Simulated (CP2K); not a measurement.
# Near-edge X-ray absorption of boron trichloride by TDDFT, part 2 of 2

Aim: the absorption lines of gas-phase boron trichloride (Cl L₂,₃ and B K edges), atom by atom, and how they depend on functional, basis and the core-level correction.

CP2K 2026.2; core excitations of boron trichloride by linear-response TDDFT with core-valence separation.

So far. Step 2 (Geometry): The optimisation converged. Bond lengths (Å): Cl1–B2 1.747, B2–Cl3 1.747, B2–Cl4 1.747. Step 4 (GW2X correction, Cl L₂,₃ edge): The lowest line over the strength cut lies at 201.96 eV, against 199.31 eV (PBEh(45%), aug-pc-2).

## Step 5: B K edge, PBEh(45%), aug-pc-2

Level of this step: core excitations by linear-response TDDFT with core-valence separation, all-electron GAPW, PBEh(45%) (CP2K).

One atom of each bonding pattern is excited: B2 (bonded to 3 Cl).

File run.inp:

```
&GLOBAL
  PROJECT mol
  RUN_TYPE ENERGY
  PRINT_LEVEL LOW
  PREFERRED_DIAG_LIBRARY SCALAPACK
&END GLOBAL
&FORCE_EVAL
  &DFT
    BASIS_SET_FILE_NAME EMSL_BASIS_SETS
    POTENTIAL_FILE_NAME POTENTIAL
    AUTO_BASIS RI_XAS MEDIUM
    CHARGE 0
    &MGRID
      CUTOFF 300
      REL_CUTOFF 50
      NGRIDS 5
    &END MGRID
    &QS
      METHOD GAPW
    &END QS
    &POISSON
      PERIODIC NONE
      PSOLVER WAVELET
    &END POISSON
    &SCF
      SCF_GUESS ATOMIC
      EPS_SCF 1.0E-07
      MAX_SCF 60
    &END SCF
    &XC
      &XC_FUNCTIONAL
        &HYB_GGA_XC_PBEH
          _BETA 0.45
        &END HYB_GGA_XC_PBEH
      &END XC_FUNCTIONAL
      &HF
        FRACTION 0.45
        &MEMORY
          MAX_MEMORY 3000
        &END MEMORY
      &END HF
    &END XC
    &XAS_TDP
      &DONOR_STATES
        DEFINE_EXCITED BY_INDEX
        ATOM_LIST 2
        STATE_TYPES 1s
        N_SEARCH 16
        LOCALIZE
      &END DONOR_STATES
      TAMM_DANCOFF T
      N_EXCITED 30
      GRID B 150 200
      &KERNEL
        RI_REGION 3
        &XC_FUNCTIONAL
          &HYB_GGA_XC_PBEH
            _BETA 0.45
          &END HYB_GGA_XC_PBEH
        &END XC_FUNCTIONAL
        &EXACT_EXCHANGE
          FRACTION 0.45
        &END EXACT_EXCHANGE
      &END KERNEL
    &END XAS_TDP
    &LOCALIZE
    &END LOCALIZE
  &END DFT
  &SUBSYS
    &CELL
      ABC 12 12 12
      PERIODIC NONE
    &END CELL
    &TOPOLOGY
      &CENTER_COORDINATES
      &END CENTER_COORDINATES
    &END TOPOLOGY
    &COORD
      Cl   -0.877544   -1.510982   -0.001018
      B     0.000102    0.000008    0.000009
      Cl   -0.869840    1.515438   -0.000542
      Cl    1.747281   -0.004464    0.001551
    &END COORD
    &KIND Cl
      BASIS_SET aug-pc-2
      POTENTIAL ALL
    &END KIND
    &KIND B
      BASIS_SET aug-pc-2
      POTENTIAL ALL
    &END KIND
  &END SUBSYS
&END FORCE_EVAL
```

Command:

```sh
> OMP_NUM_THREADS=2 cp2k.psmp -i run.inp -o run.out
```

Numbers of over 12 decimals in the logs are rounded to 6 here.

The program printed:

```text
 [... SCF ...]
 Total energy:                                             -1405.255043
 [...]
  # Start of calculations for donor state of type 1s for atom   2 of kind B
    The following localized MO(s) have been associated with the donor state(s)
    based on the overlap with the components of a minimal STO basis:
                                             Spin   MO index     overlap(sum)
                                                1         16          0.99809
    The next best overlap for spin 1 is 0.00000 for MO with index    1
    Mulliken population analysis retricted to the associated MO(s) yields:
                                                  Spin  MO index     charge
                                                     1        16      0.999
    Calculations done:
    First singlet XAS excitation energy (eV):                187.694592
  !===========================================================================!
  !     End of TDDFPT driven X-rays absorption spectroscopy calculations      !
  !===========================================================================!
 ENERGY| Total FORCE_EVAL ( QS ) energy [hartree]          -1405.255043
```

Run time: 66 s. Hardware: 2 threads of Arm Neoverse V1, shared host; peak memory 2.4 GiB.

196 basis functions. The leading line of an atom is its first one with 35 % of the strongest within 2.5 eV of its lowest line over the strength cut. The first lines with a strength over 0.0015, states within 0.01 eV together:

```tsv
atom	energy (eV)	states	strength, one atom
B2 (bonded to 3 Cl)	187.69	1	0.0896
	192.99	2	0.1406
	195.76	2	0.0170
	196.93	2	0.0027
	197.83	1	0.0139
	198.28	2	0.0064
	199.74	1	0.0027
```

On this uncorrected scale the thresholds (GW2X ionisation energy less its shift, from the run below) lie at B2 195.1 eV; lines above them are discretised continuum.

Broadened with Gaussians of full width 0.5 eV, alike atoms added (oscillator strength per eV; rows of zeros left out):

```tsv
E (eV)	sum
187.00	0.001
187.25	0.019
187.50	0.110
187.75	0.162
188.00	0.060
188.25	0.006
192.25	0.001
192.50	0.019
192.75	0.140
193.00	0.263
193.25	0.125
193.50	0.015
193.75	0.001
194.00	0.001
194.25	0.002
194.50	0.002
195.25	0.002
195.50	0.015
195.75	0.032
196.00	0.019
196.25	0.005
196.50	0.002
196.75	0.004
197.00	0.005
197.25	0.002
197.50	0.008
197.75	0.025
198.00	0.024
198.25	0.016
198.50	0.007
198.75	0.001
199.50	0.003
```

## Step 6: GW2X correction, B K edge

Changed: GW2X switched on. The orbitals of the earlier run with this functional and basis are copied in, so most of the SCF is skipped.

Edit run.inp of step 5 so:

```diff
@@ -25,3 +25,3 @@
     &SCF
-      SCF_GUESS ATOMIC
+      SCF_GUESS RESTART
       EPS_SCF 1.0E-07
@@ -64,2 +64,4 @@
       &END KERNEL
+      &GW2X
+      &END GW2X
     &END XAS_TDP
```

The program printed:

```text
 [... SCF ...]
 Total energy:                                             -1405.255043
 [...]
  # Start of calculations for donor state of type 1s for atom   2 of kind B
    The following localized MO(s) have been associated with the donor state(s)
    based on the overlap with the components of a minimal STO basis:
                                             Spin   MO index     overlap(sum)
                                                1         16          0.99809
[...]
3                        0.004899
      Final GW2X shift for this donor MO (eV):   5.413994
    Calculations done:
    First singlet XAS excitation energy (eV):                193.108585
    Ionization potentials for XPS (GW2X):                    200.484768
  !===========================================================================!
  !     End of TDDFPT driven X-rays absorption spectroscopy calculations      !
  !===========================================================================!
 ENERGY| Total FORCE_EVAL ( QS ) energy [hartree]          -1403.349352
```

The job ended after 40 s (2 threads; peak memory 2.4 GiB).

The closing ENERGY line (-1403.349 Ha) differs from the SCF total energy (-1405.255 Ha); it is printed after the GW2X step and isn't used here.

Against PBEh(45%) in aug-pc-2, the leading line moves by +5.42 eV, to 193.11 eV.

```tsv
atom	GW2X shift (eV)	core ionisation energy (eV)	leading line (eV)	term value (eV)
B2	5.41	200.48	193.11	7.37
```

## Step 7: Another basis, B K edge

Changed: basis from aug-pc-2 to pc-2.

Edit run.inp of step 5 so:

```diff
@@ -84,3 +84,3 @@
     &KIND Cl
-      BASIS_SET aug-pc-2
+      BASIS_SET pc-2
       POTENTIAL ALL
@@ -88,3 +88,3 @@
     &KIND B
-      BASIS_SET aug-pc-2
+      BASIS_SET pc-2
       POTENTIAL ALL
```

The program printed:

```text
 [... SCF ...]
 Total energy:                                             -1405.253002
 [...]
  # Start of calculations for donor state of type 1s for atom   2 of kind B
    The following localized MO(s) have been associated with the donor state(s)
    based on the overlap with the components of a minimal STO basis:
                                             Spin   MO index     overlap(sum)
                                                1         16          0.99878
    The next best overlap for spin 1 is 0.00000 for MO with index    1
    Mulliken population analysis retricted to the associated MO(s) yields:
                                                  Spin  MO index     charge
                                                     1        16      0.999
    Calculations done:
    First singlet XAS excitation energy (eV):                187.665096
  !===========================================================================!
  !     End of TDDFPT driven X-rays absorption spectroscopy calculations      !
  !===========================================================================!
 ENERGY| Total FORCE_EVAL ( QS ) energy [hartree]          -1405.253002
```

Elapsed: 35 s, on 2 threads; peak memory 1.4 GiB.

Against PBEh(45%) in aug-pc-2, the leading line moves by -0.03 eV, to 187.66 eV. The next line of B2 over the strength cut lies 5.48 eV higher, against 5.30.

```tsv
atom	energy (eV)	states	strength, one atom
B2 (bonded to 3 Cl)	187.66	1	0.0898
	193.14	2	0.1556
	195.53	1	0.0052
	195.97	2	0.0016
```

## Step 8: Another basis, Cl L₂,₃ edge

Changed: basis from aug-pc-2 to aug-pc-1.

File run.inp:

```
&GLOBAL
  PROJECT mol
  RUN_TYPE ENERGY
  PRINT_LEVEL LOW
  PREFERRED_DIAG_LIBRARY SCALAPACK
&END GLOBAL
&FORCE_EVAL
  &DFT
    BASIS_SET_FILE_NAME EMSL_BASIS_SETS
    POTENTIAL_FILE_NAME POTENTIAL
    AUTO_BASIS RI_XAS MEDIUM
    CHARGE 0
    &MGRID
      CUTOFF 300
      REL_CUTOFF 50
      NGRIDS 5
    &END MGRID
    &QS
      METHOD GAPW
    &END QS
    &POISSON
      PERIODIC NONE
      PSOLVER WAVELET
    &END POISSON
    &SCF
      SCF_GUESS ATOMIC
      EPS_SCF 1.0E-07
      MAX_SCF 60
    &END SCF
    &RELATIVISTIC
      METHOD ZORA
      ZORA_TYPE MP
      TRANSFORMATION ATOM
    &END RELATIVISTIC
    &XC
      &XC_FUNCTIONAL
        &HYB_GGA_XC_PBEH
          _BETA 0.45
        &END HYB_GGA_XC_PBEH
      &END XC_FUNCTIONAL
      &HF
        FRACTION 0.45
        &MEMORY
          MAX_MEMORY 3000
        &END MEMORY
      &END HF
    &END XC
    &XAS_TDP
      &DONOR_STATES
        DEFINE_EXCITED BY_INDEX
        ATOM_LIST 1
        STATE_TYPES 2p
        N_SEARCH 16
        LOCALIZE
      &END DONOR_STATES
      TAMM_DANCOFF T
      N_EXCITED 16
      EXCITATIONS RCS_SINGLET
      EXCITATIONS RCS_TRIPLET
      SOC
      GRID Cl 150 200
      &KERNEL
        RI_REGION 3
        &XC_FUNCTIONAL
          &HYB_GGA_XC_PBEH
            _BETA 0.45
          &END HYB_GGA_XC_PBEH
        &END XC_FUNCTIONAL
        &EXACT_EXCHANGE
          FRACTION 0.45
        &END EXACT_EXCHANGE
      &END KERNEL
    &END XAS_TDP
    &LOCALIZE
    &END LOCALIZE
  &END DFT
  &SUBSYS
    &CELL
      ABC 12 12 12
      PERIODIC NONE
    &END CELL
    &TOPOLOGY
      &CENTER_COORDINATES
      &END CENTER_COORDINATES
    &END TOPOLOGY
    &COORD
      Cl   -0.877544   -1.510982   -0.001018
      B     0.000102    0.000008    0.000009
      Cl   -0.869840    1.515438   -0.000542
      Cl    1.747281   -0.004464    0.001551
    &END COORD
    &KIND Cl
      BASIS_SET aug-pc-1
      POTENTIAL ALL
    &END KIND
    &KIND B
      BASIS_SET aug-pc-1
      POTENTIAL ALL
    &END KIND
  &END SUBSYS
&END FORCE_EVAL
```

The program printed:

```text
 [... SCF ...]
 Total energy:                                             -1411.252660
 [...]
  # Start of calculations for donor state of type 2p for atom   1 of kind Cl
    The following localized MO(s) have been associated with the donor state(s)
    based on the overlap with the components of a minimal STO basis:
                                             Spin   MO index     overlap(sum)
                                                1          9          1.36357
[...]
1        15      1.000
    Calculations done:
    First singlet XAS excitation energy (eV):                199.657378
    First triplet XAS excitation energy (eV):                199.563356
    First SOC XAS excitation energy (eV):                    199.059736
  !===========================================================================!
  !     End of TDDFPT driven X-rays absorption spectroscopy calculations      !
  !===========================================================================!
 ENERGY| Total FORCE_EVAL ( QS ) energy [hartree]          -1411.252660
```

Elapsed: 30 s, on 2 threads; peak memory 1.2 GiB.

The lowest line over the strength cut lies at 199.21 eV, against 199.31 eV (PBEh(45%), aug-pc-2).

```tsv
atom	energy (eV)	states	strength, one atom
Cl1 (bonded to B), 3 alike	199.21	1	0.0005
	199.28	1	0.0005
	200.88	1	0.0049
	200.90	1	0.0040
```

## Step 9: The Cl L₂,₃ edge level by level

```tsv
level	exact exchange (%)	Cl1 (eV)
PBEh(45%)	45	199.3
PBEh(45%) + GW2X	45	202.0
```

First maxima of the broadened partial spectra.

## Step 10: The B K edge level by level

```tsv
level	exact exchange (%)	B2 (eV)
PBEh(45%)	45	187.69
PBEh(45%) + GW2X	45	193.11
```

Leading lines.

## Step 11: Summary of results

* B 1s ionisation energy, PBEh(45%) + GW2X: B2 200.48 eV
* Cl L₂,₃ edge, leading lines, PBEh(45%) + GW2X: Cl1 203.58 eV
* B K edge, leading lines, PBEh(45%) + GW2X: B2 193.11 eV

What this shows: Not shown: BHandHLYP + GW2X at the Cl L₂,₃ edge and BHandHLYP at the Cl L₂,₃ edge, which gave a spurious low root or one that runs against the share of exact exchange. Lines are vertical, at one geometry, with no vibrational structure. GW2X ionisation energies and lines can be off by 1 to 2 eV either way, and a good line position may hide errors that cancel. Rydberg lines, and the discretised continuum above threshold, depend on the basis and the box.

[Banner, clock and machine lines of the logs are left out without a mark of their own.]

[Logs are printed without paths, hosts, clocks, repeated set-up lines and the standing remarks that a program may print on its own settings, such as how far it seeks lower states.]

[Hosts, paths, dates, database ids (printed as entryN), source tags and the programs' standing remarks are cut or masked in the printed files.]
